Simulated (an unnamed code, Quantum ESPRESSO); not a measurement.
# The work function of Ba(100), 5 layers, one monolayer of H on top sites, level by level, part 3 of 7

How much energy does it take to lift an electron out of Ba(100), 5 layers, one monolayer of H on top sites, and how far do the settings matter?

Quantum ESPRESSO 7.5; plane-wave DFT, PBE, GBRV ultrasoft pseudopotentials; geometry and cross-check by the unnamed code with PAW datasets.

So far. Step 4 (Electrostatic potential): The vacuum is flat to 2.6 meV/Å, so its level is well defined. Inside the slab the curve depends on the local part of the pseudopotentials; only the vacuum level has a meaning of its own. Step 5 (Planar and running averages): Where the running mean is not flat inside, average.x's window, rounded to the grid, doesn't match the spacings there.

## 6. Density by pp.x

The density shows how far the electrons spill into the vacuum.

The input, rho.in:

```
&inputpp
  prefix = 'scf'
  outdir = './out'
  filplot = 'rho.dat'
  plot_num = 0
/
```

Launch:

```console
> OMP_NUM_THREADS=1 mpirun -n 4 pp.x -in rho.in > rho.out
```

Output:

```text
[banner, memory and clock lines left out]
Program POST-PROC v.7.5 starts

          URL

     ./out/scf.save/

     IMPORTANT: XC functional enforced from input :
     Exchange-correlation= PBE
                           (   1   4   3   4   0   0   0)
     Any further DFT definition will be discarded
     Please, verify this is what you really want

     negative rho (up, down):  4.440E-01 0.000E+00

     Adding external electric field

     Computed dipole along edir(3) :
        Dipole               -0.8795 Ry au,         -2.2354 Debye
        Dipole field         -0.0022 Ry au,

        Potential amp.        0.2358 Ry
        Total length         52.6825 bohr

     Calling punch_plot, plot_num =   0
     Writing data to file  rho.dat
     Message from routine chdens:
     namelist plot not found or invalid, exiting
```

Numbers from this step:

| Item | Value |
| --- | --- |
| electrons by integration | 51.00 e |

The valence density, planar mean oscillates, so the rows of the table below give means over windows of 1 Å about each position, cut where the curve ends. Its maxima inside the range that stand out by 2 % of the span (Å: e/Å³): 8.0: 0.206, 8.6: 0.210, 10.5: 0.215, 11.2: 0.214, 13.0: 0.213, 13.6: 0.213, 15.6: 0.209, 16.3: 0.206, 18.7: 0.202, 19.3: 0.199, 21.1: 0.0543. Its minima: 8.2: 0.198, 9.5: 0.0728, 10.8: 0.205, 12.1: 0.0711, 13.4: 0.204, 14.6: 0.0667, 15.9: 0.197, 17.4: 0.0394, 19.1: 0.192, 20.4: 0.0332.

Mean over planes. Valence density, planar mean against z; means over each step:

| z (Å) | valence density, planar mean (e/Å³) |
| --- | --- |
| 2 | 7.2e-6 |
| 3 | 4.2e-5 |
| 4 | 2.3e-4 |
| 5 | 0.00117 |
| 6 | 0.00529 |
| 7 | 0.0437 |
| 8 | 0.189 |
| 9 | 0.151 |
| 10 | 0.140 |
| 11 | 0.205 |
| 12 | 0.0990 |
| 13 | 0.195 |
| 14 | 0.156 |
| 15 | 0.122 |
| 16 | 0.201 |
| 17 | 0.0815 |
| 18 | 0.0919 |
| 19 | 0.196 |
| 20 | 0.0860 |
| 21 | 0.0450 |
| 22 | 0.0153 |
| 23 | 0.00118 |
| 24 | 7.9e-5 |
| 25 | 5.0e-6 |

Valence density in the ca plane at fractional y = 0.000, with atoms of Ba and H within 0.2 Å of it. It is the smooth field of the valence electrons, not physical close to the nuclei.

Values in units of 1e-1 e/Å³, 7 rows by 16 columns, each cell a mean:
```
8.1 9.4 4.5 0.4 0.3 1.1 9.7 9.7 3.7 4.2 0.4 0.0 0.0 0.0 0.0 0.0
2.0 4.4 1.0 0.3 0.3 0.4 2.8 3.7 0.7 0.5 0.1 0.0 0.0 0.0 0.0 0.0
0.4 0.5 0.4 0.3 0.3 0.3 0.4 0.3 0.1 0.1 0.0 0.0 0.0 0.0 0.0 0.0
0.4 0.4 0.4 0.3 0.3 0.3 0.3 0.2 0.0 0.0 0.0 0.0 0.0 0.0 0.0 0.0
0.6 0.9 0.5 0.3 0.3 0.3 0.6 0.6 0.2 0.1 0.0 0.0 0.0 0.0 0.0 0.0
3.7 8.0 1.7 0.3 0.3 0.6 5.3 6.9 1.2 1.0 0.2 0.0 0.0 0.0 0.0 0.0
8.8 4.3 5.5 0.4 0.3 1.4 9.0 6.5 4.8 7.0 0.5 0.0 0.0 0.0 0.0 0.0
```
Columns run along c (16.0 Å, from fractional 0.42 to 0.97 of the cell), rows up along a (5.0 Å). Atoms in or near the plane, at fractional coordinates: Ba at (0.46, 0.00), Ba at (0.66, 0.00), H at (0.73, 0.00).

The density integrates to 51.000 electrons, as the 51 of the input ask.

## 7. Projections on atomic orbitals

Projections on atomic orbitals tell which layers and orbitals hold the states near the zero of energy.

The input, pdos.in:

```
&projwfc
  prefix = 'scf'
  outdir = './out'
  filpdos = 'pdos'
  Emin = -7.593
  Emax = 4.407
  DeltaE = 0.1
  ngauss = 0
  degauss = 0.01
/
```

Launch:

```console
> OMP_NUM_THREADS=1 mpirun -n 4 projwfc.x -in pdos.in > pdos.out
```

Output:

```text
[banner, memory and clock lines left out]
Program PROJWFC v.7.5 starts

          URL

     ./out/scf.save/

     IMPORTANT: XC functional enforced from input :
     Exchange-correlation= PBE
                           (   1   4   3   4   0   0   0)
     Any further DFT definition will be discarded
     Please, verify this is what you really want

     negative rho (up, down):  4.440E-01 0.000E+00

     Adding external electric field

     Computed dipole along edir(3) :
        Dipole               -0.8795 Ry au,         -2.2354 Debye
        Dipole field         -0.0022 Ry au,

        Potential amp.        0.2358 Ry
        Total length         52.6825 bohr

     Gaussian broadening (read from input): ngauss,degauss=   0    0.010000

     Calling projwave ....
     one sub-group per band group will be used

     linear algebra parallelized on   4 procs

  Problem Sizes
  natomwfc =           66
  nx       =           33
  nbnd     =           31
  nkstot   =           20
  npwx     =         5335
  nkb      =          127

     Atomic states used for projection
     (read from pseudopotential files):

     state #   1: atom   1 (Ba ), wfc  1 (l=0 m= 1)
     state #   2: atom   1 (Ba ), wfc  2 (l=1 m= 1)
     state #   3: atom   1 (Ba ), wfc  2 (l=1 m= 2)
     state #   4: atom   1 (Ba ), wfc  2 (l=1 m= 3)
     state #   5: atom   1 (Ba ), wfc  3 (l=2 m= 1)
     state #   6: atom   1 (Ba ), wfc  3 (l=2 m= 2)
     state #   7: atom   1 (Ba ), wfc  3 (l=2 m= 3)
     state #   8: atom   1 (Ba ), wfc  3 (l=2 m= 4)
     state #   9: atom   1 (Ba ), wfc  3 (l=2 m= 5)
     state #  10: atom   1 (Ba ), wfc  4 (l=0 m= 1)
     state #  11: atom   1 (Ba ), wfc  5 (l=1 m= 1)
     state #  12: atom   1 (Ba ), wfc  5 (l=1 m= 2)
     state #  13: atom   1 (Ba ), wfc  5 (l=1 m= 3)
     state #  14: atom   2 (Ba ), wfc  1 (l=0 m= 1)
     state #  15: atom   2 (Ba ), wfc  2 (l=1 m= 1)
     state #  16: atom   2 (Ba ), wfc  2 (l=1 m= 2)
     state #  17: atom   2 (Ba ), wfc  2 (l=1 m= 3)
     state #  18: atom   2 (Ba ), wfc  3 (l=2 m= 1)
     state #  19: atom   2 (Ba ), wfc  3 (l=2 m= 2)
     state #  20: atom   2 (Ba ), wfc  3 (l=2 m= 3)
     state #  21: atom   2 (Ba ), wfc  3 (l=2 m= 4)
     state #  22: atom   2 (Ba ), wfc  3 (l=2 m= 5)
     state #  23: atom   2 (Ba ), wfc  4 (l=0 m= 1)
     state #  24: atom   2 (Ba ), wfc  5 (l=1 m= 1)
     state #  25: atom   2 (Ba ), wfc  5 (l=1 m= 2)
     state #  26: atom   2 (Ba ), wfc  5 (l=1 m= 3)
     state #  27: atom   3 (Ba ), wfc  1 (l=0 m= 1)
     state #  28: atom   3 (Ba ), wfc  2 (l=1 m= 1)
     state #  29: atom   3 (Ba ), wfc  2 (l=1 m= 2)
     state #  30: atom   3 (Ba ), wfc  2 (l=1 m= 3)
     state #  31: atom   3 (Ba ), wfc  3 (l=2 m= 1)
     state #  32: atom   3 (Ba ), wfc  3 (l=2 m= 2)
     state #  33: atom   3 (Ba ), wfc  3 (l=2 m= 3)
     state #  34: atom   3 (Ba ), wfc  3 (l=2 m= 4)
     state #  35: atom   3 (Ba ), wfc  3 (l=2 m= 5)
     state #  36: atom   3 (Ba ), wfc  4 (l=0 m= 1)
     state #  37: atom   3 (Ba ), wfc  5 (l=1 m= 1)
     state #  38: atom   3 (Ba ), wfc  5 (l=1 m= 2)
     state #  39: atom   3 (Ba ), wfc  5 (l=1 m= 3)
     state #  40: atom   4 (Ba ), wfc  1 (l=0 m= 1)
     state #  41: atom   4 (Ba ), wfc  2 (l=1 m= 1)
     state #  42: atom   4 (Ba ), wfc  2 (l=1 m= 2)
     state #  43: atom   4 (Ba ), wfc  2 (l=1 m= 3)
     state #  44: atom   4 (Ba ), wfc  3 (l=2 m= 1)
     state #  45: atom   4 (Ba ), wfc  3 (l=2 m= 2)
     state #  46: atom   4 (Ba ), wfc  3 (l=2 m= 3)
     state #  47: atom   4 (Ba ), wfc  3 (l=2 m= 4)
     state #  48: atom   4 (Ba ), wfc  3 (l=2 m= 5)
     state #  49: atom   4 (Ba ), wfc  4 (l=0 m= 1)
     state #  50: atom   4 (Ba ), wfc  5 (l=1 m= 1)
     state #  51: atom   4 (Ba ), wfc  5 (l=1 m= 2)
     state #  52: atom   4 (Ba ), wfc  5 (l=1 m= 3)
     state #  53: atom   5 (Ba ), wfc  1 (l=0 m= 1)
     state #  54: atom   5 (Ba ), wfc  2 (l=1 m= 1)
     state #  55: atom   5 (Ba ), wfc  2 (l=1 m= 2)
     state #  56: atom   5 (Ba ), wfc  2 (l=1 m= 3)
     state #  57: atom   5 (Ba ), wfc  3 (l=2 m= 1)
     state #  58: atom   5 (Ba ), wfc  3 (l=2 m= 2)
     state #  59: atom   5 (Ba ), wfc  3 (l=2 m= 3)
     state #  60: atom   5 (Ba ), wfc  3 (l=2 m= 4)
     state #  61: atom   5 (Ba ), wfc  3 (l=2 m= 5)
     state #  62: atom   5 (Ba ), wfc  4 (l=0 m= 1)
     state #  63: atom   5 (Ba ), wfc  5 (l=1 m= 1)
     state #  64: atom   5 (Ba ), wfc  5 (l=1 m= 2)
     state #  65: atom   5 (Ba ), wfc  5 (l=1 m= 3)
     state #  66: atom   6 (H  ), wfc  1 (l=0 m= 1)

[... projections of each state ...]
Lowdin Charges:

     Atom #   1: total charge =   9.8775, s =  2.5796,
     Atom #   1: total charge =   9.8775, p =  6.4918, pz=  2.1450, px=  2.1734, py=  2.1734,
     Atom #   1: total charge =   9.8775, d =  0.8061, dz2=  0.1747, dxz=  0.1153, dyz=  0.1153, dx2-y2=  0.2535, dxy=  0.1473,
     Atom #   2: total charge =  10.1189, s =  2.3793,
     Atom #   2: total charge =  10.1189, p =  6.6210, pz=  2.2102, px=  2.2054, py=  2.2054,
     Atom #   2: total charge =  10.1189, d =  1.1186, dz2=  0.2638, dxz=  0.1752, dyz=  0.1752, dx2-y2=  0.3076, dxy=  0.1968,
     Atom #   3: total charge =  10.0224, s =  2.3877,
     Atom #   3: total charge =  10.0224, p =  6.5617, pz=  2.1899, px=  2.1859, py=  2.1859,
     Atom #   3: total charge =  10.0224, d =  1.0730, dz2=  0.2730, dxz=  0.1639, dyz=  0.1639, dx2-y2=  0.2931, dxy=  0.1790,
     Atom #   4: total charge =  10.0194, s =  2.4749,
     Atom #   4: total charge =  10.0194, p =  6.6037, pz=  2.2223, px=  2.1907, py=  2.1907,
     Atom #   4: total charge =  10.0194, d =  0.9408, dz2=  0.2325, dxz=  0.1717, dyz=  0.1717, dx2-y2=  0.2283, dxy=  0.1365,
     Atom #   5: total charge =   9.7407, s =  2.4777,
     Atom #   5: total charge =   9.7407, p =  6.3887, pz=  2.1482, px=  2.1203, py=  2.1203,
     Atom #   5: total charge =   9.7407, d =  0.8744, dz2=  0.6051, dxz=  0.0631, dyz=  0.0631, dx2-y2=  0.0830, dxy=  0.0601,
     Atom #   6: total charge =   1.1820, s =  1.1820,
     Atom #   6: total charge =   1.1820, p =  0.0000, pz=  0.0000, px=  0.0000, py=  0.0000,
     Atom #   6: total charge =   1.1820, d =  0.0000, dz2=  0.0000, dxz=  0.0000, dyz=  0.0000, dx2-y2=  0.0000, dxy=  0.0000,
     Spilling Parameter:   0.0008
```

Numbers from this step:

* spilling of the projection: 8.00e-4

Projected DOS an atom over height of the atomic layer and energy from the Fermi level. Columns are the atomic layers from the bottom up.

Values in states/eV, 22 rows by 6 columns, each cell a mean:
```
3.13 1.85 1.48 2.48 1.24 0.08
1.67 1.72 1.74 2.39 1.46 0.26
1.57 1.73 1.44 1.22 0.97 0.41
1.05 1.19 1.25 1.12 1.26 1.21
0.57 0.57 0.50 0.61 1.01 0.92
0.39 0.47 0.49 0.56 0.40 0.13
0.19 0.22 0.22 0.24 0.15 0.03
0.09 0.16 0.19 0.17 0.07 0.01
0.01 0.01 0.02 0.01 0.01 0.00
0.00 0.00 0.00 0.00 0.00 0.00
0.00 0.00 0.00 0.00 0.00 0.00
0.00 0.00 0.00 0.00 0.00 0.00
0.00 0.00 0.00 0.00 0.00 0.00
0.00 0.00 0.00 0.00 0.00 0.00
0.00 0.00 0.00 0.00 0.00 0.00
0.00 0.00 0.00 0.00 0.00 0.00
0.00 0.00 0.00 0.00 0.00 0.00
0.00 0.00 0.00 0.00 0.00 0.00
0.00 0.00 0.00 0.00 0.00 0.00
0.00 0.00 0.00 0.00 0.00 0.00
0.00 0.00 0.00 0.00 0.00 0.00
0.00 0.00 0.00 0.00 0.00 0.00
```
Columns: height of the atomic layer (Å) from 8.3 to 21.2 (not evenly spaced); rows upwards: energy from the Fermi level (eV) from -8.00 to 0.500.

The atomic orbitals miss 0.1 % of the occupied states; for empty states the projections can miss much more.

## 8. Self-consistent run: open boundaries by the effective screening medium

Open boundaries by another road: assume_isolated = 'esm' with bc1, the slab centred on z = 0.

The input, esm.in:

```
&control
  prefix = 'esm'
  outdir = './out'
  pseudo_dir = './pseudo'
  calculation = 'scf'
  tprnfor = .true.
/
&system
  ibrav = 0
  nat = 6
  ntyp = 2
  ecutwfc = 40
  ecutrho = 200
  occupations = 'smearing'
  smearing = 'mv'
  degauss = 0.02
  assume_isolated = 'esm'
  esm_bc = 'bc1'
/
&electrons
  conv_thr = 1e-07
  mixing_beta = 0.4
  electron_maxstep = 120
  mixing_mode = 'local-TF'
/
ATOMIC_SPECIES
  Ba  137.3270  ba_pbe_v1.uspp.F.UPF
  H   1.0080  h_pbe_v1.4.uspp.F.UPF
CELL_PARAMETERS angstrom
  5.02000000000000 0.00000000000000 0.00000000000000
  0.00000000000000 5.02000000000000 0.00000000000000
  0.00000000000000 0.00000000000000 29.04000000000000
ATOMIC_POSITIONS crystal
  Ba  0.000000000000 0.000000000000 -0.222908842813
  Ba  0.500000000000 0.500000000000 -0.136476335913
  Ba  0.000000000000 0.000000000000 -0.050043829013
  Ba  0.500000000000 0.500000000000 0.038737499035
  Ba  -0.000000000000 0.000000000000 0.146790980889
  H   -0.000000000000 0.000000000000 0.222908842813
K_POINTS automatic
  6 6 1 0 0 0
```

Launch:

```console
> OMP_NUM_THREADS=1 mpirun -n 4 pw.x -nk 2 -in esm.in > esm.out
```

Output:

```text
[banner, memory and clock lines left out]
Program PWSCF v.7.5 starts
[citation notice left out]

[...]
Message from routine setup:
[...]
bravais-lattice index     =            0
     lattice parameter (alat)  =       9.4864  a.u.
     unit-cell volume          =    4938.5636 (a.u.)^3
     number of atoms/cell      =            6
     number of atomic types    =            2
     number of electrons       =        51.00
     number of Kohn-Sham states=           31
     kinetic-energy cutoff     =      40.0000  Ry
     charge density cutoff     =     200.0000  Ry
     scf convergence threshold =      1.0E-07
     mixing beta               =       0.4000
     number of iterations used =            8  local-TF  mixing
     Exchange-correlation=  SLA  PW   PBX  PBC
                           (   1   4   3   4   0   0   0)

     Effective Screening Medium Method
     Boundary Conditions: Vacuum-Slab-Vacuum
     total charge in unit cell        =   0.0000
     grid points for fit at edges     =        4

[...]
PseudoPot. # 1 for Ba read from file:
     ./pseudo/ba_pbe_v1.uspp.F.UPF
     Pseudo is Ultrasoft + core correction, Zval = 10.0
     Generated by new atomic code, or converted to UPF format
     Using radial grid of  907 points,  7 beta functions with:
                l(1) =   0
                l(2) =   0
                l(3) =   1
                l(4) =   1
                l(5) =   2
                l(6) =   2
                l(7) =   3
     Q(r) pseudized with  6 coefficients,  rinner =    1.700   1.700   1.700
                                                       1.700   1.700   1.700
                                                       1.700

     PseudoPot. # 2 for H  read from file:
     ./pseudo/h_pbe_v1.4.uspp.F.UPF
     Pseudo is Ultrasoft, Zval =  1.0
     Generated by new atomic code, or converted to UPF format
     Using radial grid of  615 points,  2 beta functions with:
                l(1) =   0
                l(2) =   0
     Q(r) pseudized with  8 coefficients,  rinner =    0.700

     atomic species   valence    mass     pseudopotential
     Ba               10.00   137.32700     Ba( 1.00)
     H                 1.00     1.00800     H ( 1.00)

      8 Sym. Ops. (no inversion) found

[...]
number of k points=    10  Marzari-Vanderbilt smearing, width (Ry)=  0.0200
[...]
Dense  grid:   236071 G-vectors     FFT dimensions: (  45,  45, 250)

     Smooth grid:   168565 G-vectors     FFT dimensions: (  40,  40, 225)

     Initial potential from superposition of free atoms

     starting charge      50.9250, renormalised to      51.0000

     negative rho (up, down):  4.760E-01 0.000E+00
     Starting wfcs are   66 randomized atomic wfcs

     Self-consistent Calculation

     iteration #  1     ecut=    40.00 Ry     beta= 0.40
     Davidson diagonalization with overlap
     ethr =  1.00E-02,  avg # of iterations =  1.0

     negative rho (up, down):  4.652E-01 0.000E+00

     total energy              =    -352.43366520 Ry
     estimated scf accuracy    <       0.80266182 Ry

     iteration #  2     ecut=    40.00 Ry     beta= 0.40
[...]
negative rho (up, down):  4.528E-01 0.000E+00

[...]
total energy              =    -352.31610300 Ry
     estimated scf accuracy    <       0.46250435 Ry

     iteration #  3     ecut=    40.00 Ry     beta= 0.40
[...]
negative rho (up, down):  4.520E-01 0.000E+00

[...]
total energy              =    -352.38840382 Ry
     estimated scf accuracy    <       0.09704300 Ry

     iteration #  4     ecut=    40.00 Ry     beta= 0.40
[...]
negative rho (up, down):  4.502E-01 0.000E+00

[...]
total energy              =    -352.41252492 Ry
     estimated scf accuracy    <       0.08963351 Ry

     iteration #  5     ecut=    40.00 Ry     beta= 0.40
[...]
negative rho (up, down):  4.462E-01 0.000E+00

[...]
total energy              =    -352.40400630 Ry
     estimated scf accuracy    <       0.05268046 Ry

     iteration #  6     ecut=    40.00 Ry     beta= 0.40
[...]
negative rho (up, down):  4.390E-01 0.000E+00

[...]
total energy              =    -352.41180017 Ry
     estimated scf accuracy    <       0.04644586 Ry

[...]
iteration # 33     ecut=    40.00 Ry     beta= 0.40
[...]
negative rho (up, down):  4.430E-01 0.000E+00

[...]
total energy              =    -352.42496006 Ry
     estimated scf accuracy    <       0.00000146 Ry

     iteration # 34     ecut=    40.00 Ry     beta= 0.40
[...]
negative rho (up, down):  4.430E-01 0.000E+00

[...]
total energy              =    -352.42495234 Ry
     estimated scf accuracy    <       0.00000056 Ry

     iteration # 35     ecut=    40.00 Ry     beta= 0.40
[...]
c_bands:  2 eigenvalues not converged
[...]
negative rho (up, down):  4.430E-01 0.000E+00

[...]
total energy              =    -352.42495565 Ry
     estimated scf accuracy    <       0.00000023 Ry

     iteration # 36     ecut=    40.00 Ry     beta= 0.40
[...]
negative rho (up, down):  4.430E-01 0.000E+00

[...]
End of self-consistent calculation

          k = 0.0000 0.0000 0.0000 ( 21211 PWs)   bands (ev):

   -33.5458 -33.1974 -32.9275 -32.8339 -32.7918 -18.7452 -18.6384 -18.6384
   -18.3786 -18.3436 -18.3436 -18.1598 -18.0868 -18.0868 -18.0363 -18.0363
   -17.9905 -17.9137 -17.9137 -17.8053  -6.5740  -6.0029  -5.2493  -4.7446
    -4.4708  -4.4045  -4.4041  -3.9448  -3.3023  -3.2369  -2.5531

          k = 0.0000 0.1667 0.0000 ( 21161 PWs)   bands (ev):

   -33.5450 -33.1965 -32.9261 -32.8342 -32.7911 -18.7456 -18.6598 -18.6348
   -18.3825 -18.3705 -18.3370 -18.1546 -18.1147 -18.0807 -18.0541 -18.0356
   -17.9724 -17.9275 -17.9234 -17.8035  -6.3372  -5.8152  -5.1427  -4.6943
    -4.3778  -4.2648  -4.2344  -3.8606  -3.3532  -3.2177  -2.8012

[...]
the Fermi energy is    -4.0254 ev

!    total energy              =    -352.42495367 Ry
     estimated scf accuracy    <       0.00000009 Ry
     smearing contrib. (-TS)   =      -0.00287651 Ry
     internal energy E=F+TS    =    -352.42207716 Ry

     The total energy is F=E-TS. E is the sum of the following terms:
     one-electron contribution =    3025.91253291 Ry
     hartree contribution      =   -1520.53990964 Ry
     xc contribution           =    -138.56907289 Ry
     ewald contribution        =   -1719.22562755 Ry

     convergence has been achieved in  36 iterations

     negative rho (up, down):  4.430E-01 0.000E+00

     Forces acting on atoms (cartesian axes, Ry/au):

     atom    1 type  1   force =     0.00000000    0.00000000   -0.00290842
     atom    2 type  1   force =     0.00000000    0.00000000    0.00630877
     atom    3 type  1   force =     0.00000000    0.00000000   -0.00354188
     atom    4 type  1   force =     0.00000000    0.00000000   -0.00008472
     atom    5 type  1   force =     0.00000000    0.00000000   -0.00013521
     atom    6 type  2   force =     0.00000000    0.00000000    0.00046632

     Total force =     0.007813     Total SCF correction =     0.001054
     SCF correction compared to forces is large: reduce conv_thr to get better values

[...]
```

This step gave:

```
Fermi energy                                                   : -4.025 eV
vacuum line at the lower end of the cell, over the Fermi level : 2.349 eV
vacuum line at the upper end of the cell, over the Fermi level : 5.702 eV
```

The potential energy, planar mean oscillates, so the rows of the table below give means over windows of 2.56 Å about each position, cut where the curve ends. Its maxima inside the range that stand out by 2 % of the span (Å: eV): -5.2: -0.658, -2.7: -0.582, -0.2: -0.494, 2.7: 0.901. Its minima: -6.5: -3.75, -4.0: -3.24, -1.5: -3.36, 1.1: -3.61, 4.3: -3.84.

Electrostatic potential energy of an electron; zero at the Fermi level. The potential energy, planar mean by z; means over each step:

| z (Å) | potential energy, planar mean (eV) |
| --- | --- |
| -13.24 | 2.35 |
| -10.68 | 2.32 |
| -8.12 | 0.605 |
| -5.56 | -2.32 |
| -3.00 | -2.11 |
| -0.44 | -2.12 |
| 2.12 | -1.17 |
| 4.68 | -1.44 |
| 7.24 | 4.97 |
| 9.80 | 5.70 |
| 12.36 | 5.70 |

The vacuum levels are read from the outermost 0.7 Å of the cell on either side.

The run needed 36 iterations to bring the estimated error under 1e-07 Ry; the largest force on any atom, held or free, is 0.16 eV/Å.

The upper level is 5.702 eV against 5.696 eV from the periodic run.

(Part 3 of 7 ends here.)

[Logs are printed without paths, hosts, clocks, repeated set-up lines and the standing remarks that a program may print on its own settings, such as how far it seeks lower states.]

[Hosts, paths, dates, database ids (printed as entryN), source tags and the programs' standing remarks are cut or masked in the printed files.]

[Maps of the electrostatic potential energy from the unnamed code leave out the sawtooth potential of an applied field or a dipole correction, so their vacuum need not be flat; planar profiles and work functions include it.]
